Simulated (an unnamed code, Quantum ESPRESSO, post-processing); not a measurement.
# Hf2CS2 MXene, 1 layer in a field-effect set-up, part 5 of 8

Wanted: induced charge and band edges of Hf2CS2 MXene, 1 layer beside a charged plate.

Quantum ESPRESSO 7.5; plane-wave DFT, PBE, GBRV ultrasoft pseudopotentials; geometry by the unnamed code with PAW datasets.

So far. Step 7 (Self-consistent run: charge -0.0375 e against a gate): The run needed 17 iterations to bring the estimated error under 1e-07 Ry. Step 8 (Valence density): The density integrates to 40.037 electrons, as the 40.04 of the input ask.

### Step 11. Ground state: charge 0.0375 e against a gate

Input file g2.in:

```
&control
  prefix = 'g2'
  outdir = './out'
  pseudo_dir = './pseudo'
  calculation = 'scf'
  tprnfor = .true.
  tefield = .true.
  dipfield = .true.
  gate = .true.
/
&system
  ibrav = 0
  nat = 5
  ntyp = 3
  ecutwfc = 40
  ecutrho = 200
  occupations = 'smearing'
  smearing = 'fd'
  degauss = 0.004
  edir = 3
  emaxpos = 0.193526
  eopreg = 0.01
  eamp = 0.0
  zgate = 0.205526
  block = .true.
  block_1 = 0.134655
  block_2 = 0.276397
  block_height = 2.0
  tot_charge = 0.0375
  nbnd = 26
/
&electrons
  conv_thr = 1e-07
  mixing_beta = 0.4
  electron_maxstep = 120
  mixing_mode = 'local-TF'
  startingpot = 'file'
/
ATOMIC_SPECIES
  S   32.0600  s_pbe_v1.4.uspp.F.UPF
  Hf  178.4900  hf_pbe_v1.uspp.F.UPF
  C   12.0110  c_pbe_v1.2.uspp.F.UPF
CELL_PARAMETERS angstrom
  3.43759458610820 0.00000000000000 -0.00000000000000
  -1.71879729305410 2.97704423948155 -0.00000000000000
  -0.00000000000000 -0.00000000000000 28.22029853050000
ATOMIC_POSITIONS crystal
  S   0.333333333333 0.666666666667 0.398023980849
  Hf  0.666666666667 0.333333333333 0.453102098691
  C   -0.000000000000 -0.000000000000 0.499999999186
  Hf  0.333333333333 0.666666666667 0.546897901573
  S   0.666666666667 0.333333333333 0.601976019701
K_POINTS automatic
  12 12 1 0 0 0
```

On the command line:

```sh
$ cp -r out/g1.save out/g2.save
$ OMP_NUM_THREADS=1 mpirun -n 4 pw.x -nk 4 -in g2.in > g2.out
```

Log:

```text
[banner, memory and clock lines left out]
Program PWSCF v.7.5 starts
[...]
Message from routine setup:
[...]
number of electrons       =        39.96
     number of Kohn-Sham states=           26
     kinetic-energy cutoff     =      40.0000  Ry
     charge density cutoff     =     200.0000  Ry
[...]
number of k points=    19  Fermi-Dirac smearing, width (Ry)=  0.0040
[...]
Dense  grid:    93235 G-vectors     FFT dimensions: (  30,  30, 243)
[...]
The initial density is read from file :
[...]
negative rho (up, down):  2.213E-01 0.000E+00
[...]
Starting wfcs are   38 randomized atomic wfcs
[...]
negative rho (up, down):  2.224E-01 0.000E+00
[...]
estimated scf accuracy    <       2.69672711 Ry
[...]
negative rho (up, down):  2.253E-01 0.000E+00
[...]
estimated scf accuracy    <       0.90753228 Ry
[...]
negative rho (up, down):  2.295E-01 0.000E+00
[...]
estimated scf accuracy    <       0.14453688 Ry
[...]
negative rho (up, down):  2.278E-01 0.000E+00
[...]
estimated scf accuracy    <       0.04269881 Ry
[...]
negative rho (up, down):  2.269E-01 0.000E+00
[...]
estimated scf accuracy    <       0.00457305 Ry
[...]
negative rho (up, down):  2.269E-01 0.000E+00
[...]
estimated scf accuracy    <       0.00428118 Ry
[...]
negative rho (up, down):  2.253E-01 0.000E+00
[...]
estimated scf accuracy    <       0.00401453 Ry
[...]
negative rho (up, down):  2.235E-01 0.000E+00
[...]
estimated scf accuracy    <       0.00283538 Ry
[...]
negative rho (up, down):  2.212E-01 0.000E+00
[...]
estimated scf accuracy    <       0.00297942 Ry
[...]
negative rho (up, down):  2.214E-01 0.000E+00
[...]
estimated scf accuracy    <       0.00238788 Ry
[...]
negative rho (up, down):  2.217E-01 0.000E+00
[...]
estimated scf accuracy    <       0.00081293 Ry
[...]
negative rho (up, down):  2.215E-01 0.000E+00
[...]
estimated scf accuracy    <       0.00096862 Ry
[...]
negative rho (up, down):  2.226E-01 0.000E+00
[...]
estimated scf accuracy    <       0.00023846 Ry
[...]
negative rho (up, down):  2.235E-01 0.000E+00
[...]
estimated scf accuracy    <       0.00009722 Ry
[...]
negative rho (up, down):  2.229E-01 0.000E+00
[...]
estimated scf accuracy    <       0.00007318 Ry
[...]
negative rho (up, down):  2.221E-01 0.000E+00
[...]
estimated scf accuracy    <       0.00002719 Ry
[...]
negative rho (up, down):  2.219E-01 0.000E+00
[...]
estimated scf accuracy    <       0.00002353 Ry
[...]
negative rho (up, down):  2.218E-01 0.000E+00
[...]
estimated scf accuracy    <       0.00000744 Ry
[...]
negative rho (up, down):  2.217E-01 0.000E+00
[...]
estimated scf accuracy    <       0.00000636 Ry
[...]
negative rho (up, down):  2.217E-01 0.000E+00
[...]
estimated scf accuracy    <       0.00000032 Ry
[...]
negative rho (up, down):  2.217E-01 0.000E+00
[...]
Total length         52.7953 bohr
[...]
estimated scf accuracy    <       0.00000112 Ry
[...]
negative rho (up, down):  2.217E-01 0.000E+00
[...]
Computed dipole along edir(3) :
[...]
Dipole                0.3205 Ry au,          0.8145 Debye
        Dipole field          0.0021 Ry au,
        Potential amp.       -0.2182 Ry
        Total length         52.7953 bohr
[...]
the Fermi energy is    -1.4872 ev
!    total energy              =    -373.46017288 Ry
     estimated scf accuracy    <       0.00000007 Ry
     smearing contrib. (-TS)   =      -0.00053374 Ry
     internal energy E=F+TS    =    -373.45963914 Ry
[...]
one-electron contribution =   -2866.07770097 Ry
     hartree contribution      =    1430.83692107 Ry
     xc contribution           =    -172.02675436 Ry
     ewald contribution        =    1228.21046939 Ry
     electric field correction =       0.00066213 Ry
     gate field correction     =       5.59676360 Ry
     convergence has been achieved in  22 iterations
     negative rho (up, down):  2.217E-01 0.000E+00
[...]
Total force =     0.009245     Total SCF correction =     0.001160
[...]
```

Hardware: 4 MPI ranks of Arm Neoverse V2, shared host.

This step gave:

* Fermi energy: -1.487 eV

### Step 12. Density by pp.x

Input file g2.rho.in:

```
&inputpp
  prefix = 'g2'
  outdir = './out'
  filplot = 'g2.rho.dat'
  plot_num = 0
/
```

On the command line:

```sh
$ OMP_NUM_THREADS=1 mpirun -n 4 pp.x -in g2.rho.in > g2.rho.out
```

Numbers from this step:

* electrons by integration: 39.96 e

### Step 13. Electrostatic potential

plot_num = 11 writes the bare and Hartree potential. It leaves out exchange and correlation, which fade slowly, so it flattens close to the surface.

Input file g2.pot.in:

```
&inputpp
  prefix = 'g2'
  outdir = './out'
  filplot = 'g2.pot.dat'
  plot_num = 11
/
```

On the command line:

```sh
$ OMP_NUM_THREADS=1 mpirun -n 4 pp.x -in g2.pot.in > g2.pot.out
```

### Step 14. Band structure: charge 0.0375 e against a gate

Input file g2.bands.in:

```
&control
  prefix = 'g2.bands'
  outdir = './out'
  pseudo_dir = './pseudo'
  calculation = 'bands'
  tefield = .true.
  dipfield = .true.
  gate = .true.
/
&system
  ibrav = 0
  nat = 5
  ntyp = 3
  ecutwfc = 40
  ecutrho = 200
  occupations = 'smearing'
  smearing = 'fd'
  degauss = 0.004
  edir = 3
  emaxpos = 0.193526
  eopreg = 0.01
  eamp = 0.0
  zgate = 0.205526
  block = .true.
  block_1 = 0.134655
  block_2 = 0.276397
  block_height = 2.0
  tot_charge = 0.0375
  nbnd = 26
/
&electrons
  conv_thr = 1e-07
  mixing_beta = 0.4
  electron_maxstep = 120
  mixing_mode = 'local-TF'
/
ATOMIC_SPECIES
  S   32.0600  s_pbe_v1.4.uspp.F.UPF
  Hf  178.4900  hf_pbe_v1.uspp.F.UPF
  C   12.0110  c_pbe_v1.2.uspp.F.UPF
CELL_PARAMETERS angstrom
  3.43759458610820 0.00000000000000 -0.00000000000000
  -1.71879729305410 2.97704423948155 -0.00000000000000
  -0.00000000000000 -0.00000000000000 28.22029853050000
ATOMIC_POSITIONS crystal
  S   0.333333333333 0.666666666667 0.398023980849
  Hf  0.666666666667 0.333333333333 0.453102098691
  C   -0.000000000000 -0.000000000000 0.499999999186
  Hf  0.333333333333 0.666666666667 0.546897901573
  S   0.666666666667 0.333333333333 0.601976019701
K_POINTS crystal_b
4
  0.0000000000 0.0000000000 0.0000000000 14
  0.5000000000 0.0000000000 0.0000000000 14
  0.3333333333 0.3333333333 0.0000000000 14
  0.0000000000 0.0000000000 0.0000000000 1
```

On the command line:

```sh
$ cp -r out/g2.save out/g2.bands.save
$ cp out/g2.xml out/g2.bands.xml
$ OMP_NUM_THREADS=1 mpirun -n 4 pw.x -nk 4 -in g2.bands.in > g2.bands.out
```

Log:

```text
[banner, memory and clock lines left out]
Program PWSCF v.7.5 starts
[citation notice left out]

[...]
Message from routine setup:
[...]
bravais-lattice index     =            0
     lattice parameter (alat)  =       6.4961  a.u.
     unit-cell volume          =    1948.9386 (a.u.)^3
     number of atoms/cell      =            5
     number of atomic types    =            3
     number of electrons       =        39.96
     number of Kohn-Sham states=           26
     kinetic-energy cutoff     =      40.0000  Ry
     charge density cutoff     =     200.0000  Ry
     Exchange-correlation= SLA  PW   PBE  PBE
                           (   1   4   3   4   0   0   0)

[...]
PseudoPot. # 1 for S  read from file:
     ./pseudo/s_pbe_v1.4.uspp.F.UPF
     Pseudo is Ultrasoft + core correction, Zval =  6.0
     Generated by new atomic code, or converted to UPF format
     Using radial grid of  907 points,  6 beta functions with:
                l(1) =   0
                l(2) =   0
                l(3) =   1
                l(4) =   1
                l(5) =   2
                l(6) =   2
     Q(r) pseudized with  8 coefficients,  rinner =    1.300   1.300   1.300
                                                       1.300   1.300

     PseudoPot. # 2 for Hf read from file:
     ./pseudo/hf_pbe_v1.uspp.F.UPF
     Pseudo is Ultrasoft + core correction, Zval = 12.0
     Generated by new atomic code, or converted to UPF format
     Using radial grid of  921 points,  8 beta functions with:
                l(1) =   0
                l(2) =   0
                l(3) =   0
                l(4) =   1
                l(5) =   1
                l(6) =   2
                l(7) =   2
                l(8) =   3
     Q(r) pseudized with  6 coefficients,  rinner =    1.200   1.200   1.200
                                                       1.200   1.200   1.200
                                                       1.200

     PseudoPot. # 3 for C  read from file:
     ./pseudo/c_pbe_v1.2.uspp.F.UPF
     Pseudo is Ultrasoft + core correction, Zval =  4.0
     Generated by new atomic code, or converted to UPF format
     Using radial grid of  721 points,  4 beta functions with:
                l(1) =   0
                l(2) =   0
                l(3) =   1
                l(4) =   1
     Q(r) pseudized with  8 coefficients,  rinner =    1.100   1.100   1.100

     atomic species   valence    mass     pseudopotential
     S                 6.00    32.06000     S ( 1.00)
     Hf               12.00   178.49000     Hf( 1.00)
     C                 4.00    12.01100     C ( 1.00)

      6 Sym. Ops. (no inversion) found

                                    s                        frac. trans.

      isym =  1     identity

 cryst.   s( 1) = (     1          0          0      )
                  (     0          1          0      )
                  (     0          0          1      )

 cart.    s( 1) = (  1.0000000 -0.0000000  0.0000000 )
                  (  0.0000000  1.0000000  0.0000000 )
                  (  0.0000000  0.0000000  1.0000000 )

      isym =  2     120 deg rotation - cryst. axis [0,0,1]

 cryst.   s( 2) = (     0          1          0      )
                  (    -1         -1          0      )
                  (     0          0          1      )

 cart.    s( 2) = ( -0.5000000 -0.8660254  0.0000000 )
                  (  0.8660254 -0.5000000  0.0000000 )
                  (  0.0000000  0.0000000  1.0000000 )

      isym =  3     120 deg rotation - cryst. axis [0,0,-1]

 cryst.   s( 3) = (    -1         -1          0      )
                  (     1          0          0      )
                  (     0          0          1      )

 cart.    s( 3) = ( -0.5000000  0.8660254  0.0000000 )
                  ( -0.8660254 -0.5000000  0.0000000 )
                  (  0.0000000  0.0000000  1.0000000 )

      isym =  4     inv. 180 deg rotation - cart. axis [1,0,0]

 cryst.   s( 4) = (    -1          0          0      )
                  (     1          1          0      )
                  (     0          0          1      )

 cart.    s( 4) = ( -1.0000000  0.0000000  0.0000000 )
                  (  0.0000000  1.0000000  0.0000000 )
                  (  0.0000000  0.0000000  1.0000000 )

      isym =  5     inv. 180 deg rotation - cryst. axis [0,1,0]

 cryst.   s( 5) = (     1          1          0      )
                  (     0         -1          0      )
                  (     0          0          1      )

 cart.    s( 5) = (  0.5000000  0.8660254  0.0000000 )
                  (  0.8660254 -0.5000000  0.0000000 )
                  (  0.0000000  0.0000000  1.0000000 )

      isym =  6     inv. 180 deg rotation - cryst. axis [1,1,0]

 cryst.   s( 6) = (     0         -1          0      )
                  (    -1          0          0      )
                  (     0          0          1      )

 cart.    s( 6) = (  0.5000000 -0.8660254  0.0000000 )
                  ( -0.8660254 -0.5000000  0.0000000 )
                  (  0.0000000  0.0000000  1.0000000 )

[...]
number of k points=    43  Fermi-Dirac smearing, width (Ry)=  0.0040
[...]
Dense  grid:    93235 G-vectors     FFT dimensions: (  30,  30, 243)

     Smooth grid:    66485 G-vectors     FFT dimensions: (  27,  27, 216)

     Adding charged plate to compensate the charge of the system - add_gatefield
     see PRB 89, 245406 (2014), works only for 2D systems perpendicular to z
                                i.e. 3rd lattice vector is (0,0,c)

        prefactor of the potential in [Ha a.u.]:     0.006447
               position of the gate within cell:     0.20553
         ion-gate + gate-gate contribution to the total energy:     5.596764
                         gate-gate contribution:     0.002149

        Adding potential to prevent charge spilling into region of the gate
        Potential is linearly increased and decreased within the first/last eopreg of block_size
        block_size =  0.14174 in units of unit cell length
        block_height =  2.00000 in Ry

     Check: negative core charge=   -0.000014

     The potential is recalculated from file :
     ./out/g2.bands.save/charge-density

     negative rho (up, down):  2.217E-01 0.000E+00

     Adding external electric field

     Computed dipole along edir(3) :
        Elec. dipole         -2.7263 Ry au,         -6.9295 Debye
        Ion. dipole          -2.7242 Ry au,         -6.9242 Debye
        Dipole                0.3205 Ry au,          0.8145 Debye
        Dipole field          0.0021 Ry au,

        Potential amp.       -0.2182 Ry
        Total length         52.7953 bohr

     Starting wfcs are   38 randomized atomic wfcs

     Band Structure Calculation
     Davidson diagonalization with overlap

     Computing kpt #:     1  of    11 on this pool

     Computing kpt #:     2  of    11 on this pool

     Computing kpt #:     3  of    11 on this pool

     Computing kpt #:     4  of    11 on this pool

     Computing kpt #:     5  of    11 on this pool

     Computing kpt #:     6  of    11 on this pool

     Computing kpt #:     7  of    11 on this pool

     Computing kpt #:     8  of    11 on this pool

     Computing kpt #:     9  of    11 on this pool

     Computing kpt #:    10  of    11 on this pool

     Computing kpt #:    11  of    11 on this pool

     ethr =  2.50E-10,  avg # of iterations = 61.8

     End of band structure calculation

          k = 0.0000 0.0000 0.0000 (  8447 PWs)   bands (ev):

   -62.9777 -62.9418 -31.8307 -31.5442 -31.5276 -31.5276 -31.4784 -31.4784
   -14.3196 -13.9529 -11.4593  -6.5057  -4.2602  -4.1053  -4.1053  -2.6708
    -2.6708  -1.9502  -0.9730  -0.9730   0.2191   0.2191   0.5410   2.0268
     2.0557   2.0557

          k = 0.0357 0.0206 0.0000 (  8431 PWs)   bands (ev):

   -62.9775 -62.9417 -31.8293 -31.5499 -31.5289 -31.5262 -31.4822 -31.4790
   -14.3024 -13.9419 -11.4579  -6.4813  -4.4059  -4.0950  -3.9557  -2.7947
    -2.6719  -1.8817  -1.1395  -1.0538   0.2352   0.2999   0.5896   2.0342
     2.0781   2.0886

[...]
```

Read from the output:

```
valence top, on the run's zero       : -0.9730 eV
conduction bottom, on the run's zero : -1.554 eV
```

Band numbers count within the set of bands kept for display. Electronic bands along the path, in eV, zero at the Fermi level; # counts the bands kept:

```csv
point,#6,#7,#8,#9,#10,#11,#12,#13
Γ,-1.18,-0.46,0.51,0.51,1.71,1.71,2.03,3.51
halfway,-1.69,-1.37,-0.65,-0.59,0.62,3.09,3.25,3.31
M,-2.47,-1.53,-1.06,-0.58,-0.07,2.88,4.73,4.98
halfway,-2.40,-2.04,-1.94,-1.29,1.25,3.68,4.03,4.23
K,-2.32,-2.03,-2.00,-1.93,2.97,2.97,3.06,4.75
halfway,-1.75,-1.63,-1.37,-0.87,1.77,1.86,3.85,4.22
Γ,-1.18,-0.46,0.51,0.51,1.71,1.71,2.03,3.51
```

By band count these two levels touch or overlap: there is no gap, and they are no band edges.

### Step 15. Induced charge

Table of planar mean by z:

```csv
z (Å),planar mean (e/Å³)
5,-2.0e-8
6,-3.0e-7
7,-4.6e-6
8,-4.2e-5
9,-3.4e-4
10,-0.00203
11,-8.0e-4
12,-6.9e-5
13,3.7e-6
14,-1.9e-4
15,1.3e-4
16,-8.6e-5
17,2.8e-5
18,6.1e-6
19,3.8e-6
20,5.9e-7
21,8.4e-8
```

Running integral, electrons below z against z:

z (Å), running integral, electrons below z (e/Å²) and a bar from the least value:
```
        6    0.00000 ##############################
        7    0.00000 ##############################
        8   -0.00002 ##############################
        9   -0.00018 #############################
       10   -0.00129 ####################
       11   -0.00328 ###
       12   -0.00368 
       13   -0.00344 ##
       14   -0.00362 #
       15   -0.00369 
       16   -0.00363 
       17   -0.00368 
       18   -0.00367 
       19   -0.00367 
       20   -0.00366 
       21   -0.00366 
       22   -0.00366 
       23   -0.00366 
       24   -0.00366 
       25   -0.00366 
       26   -0.00366 
       27   -0.00366 
       28   -0.00366
```

(Continued in part 6 of 8.)

[Logs are printed without paths, hosts, clocks, repeated set-up lines and the standing remarks that a program may print on its own settings, such as how far it seeks lower states.]

[Hosts, paths, dates, database ids (printed as entryN), source tags and the programs' standing remarks are cut or masked in the printed files.]

[Maps of the electrostatic potential energy from the unnamed code leave out the sawtooth potential of an applied field or a dipole correction, so their vacuum need not be flat; planar profiles and work functions include it.]
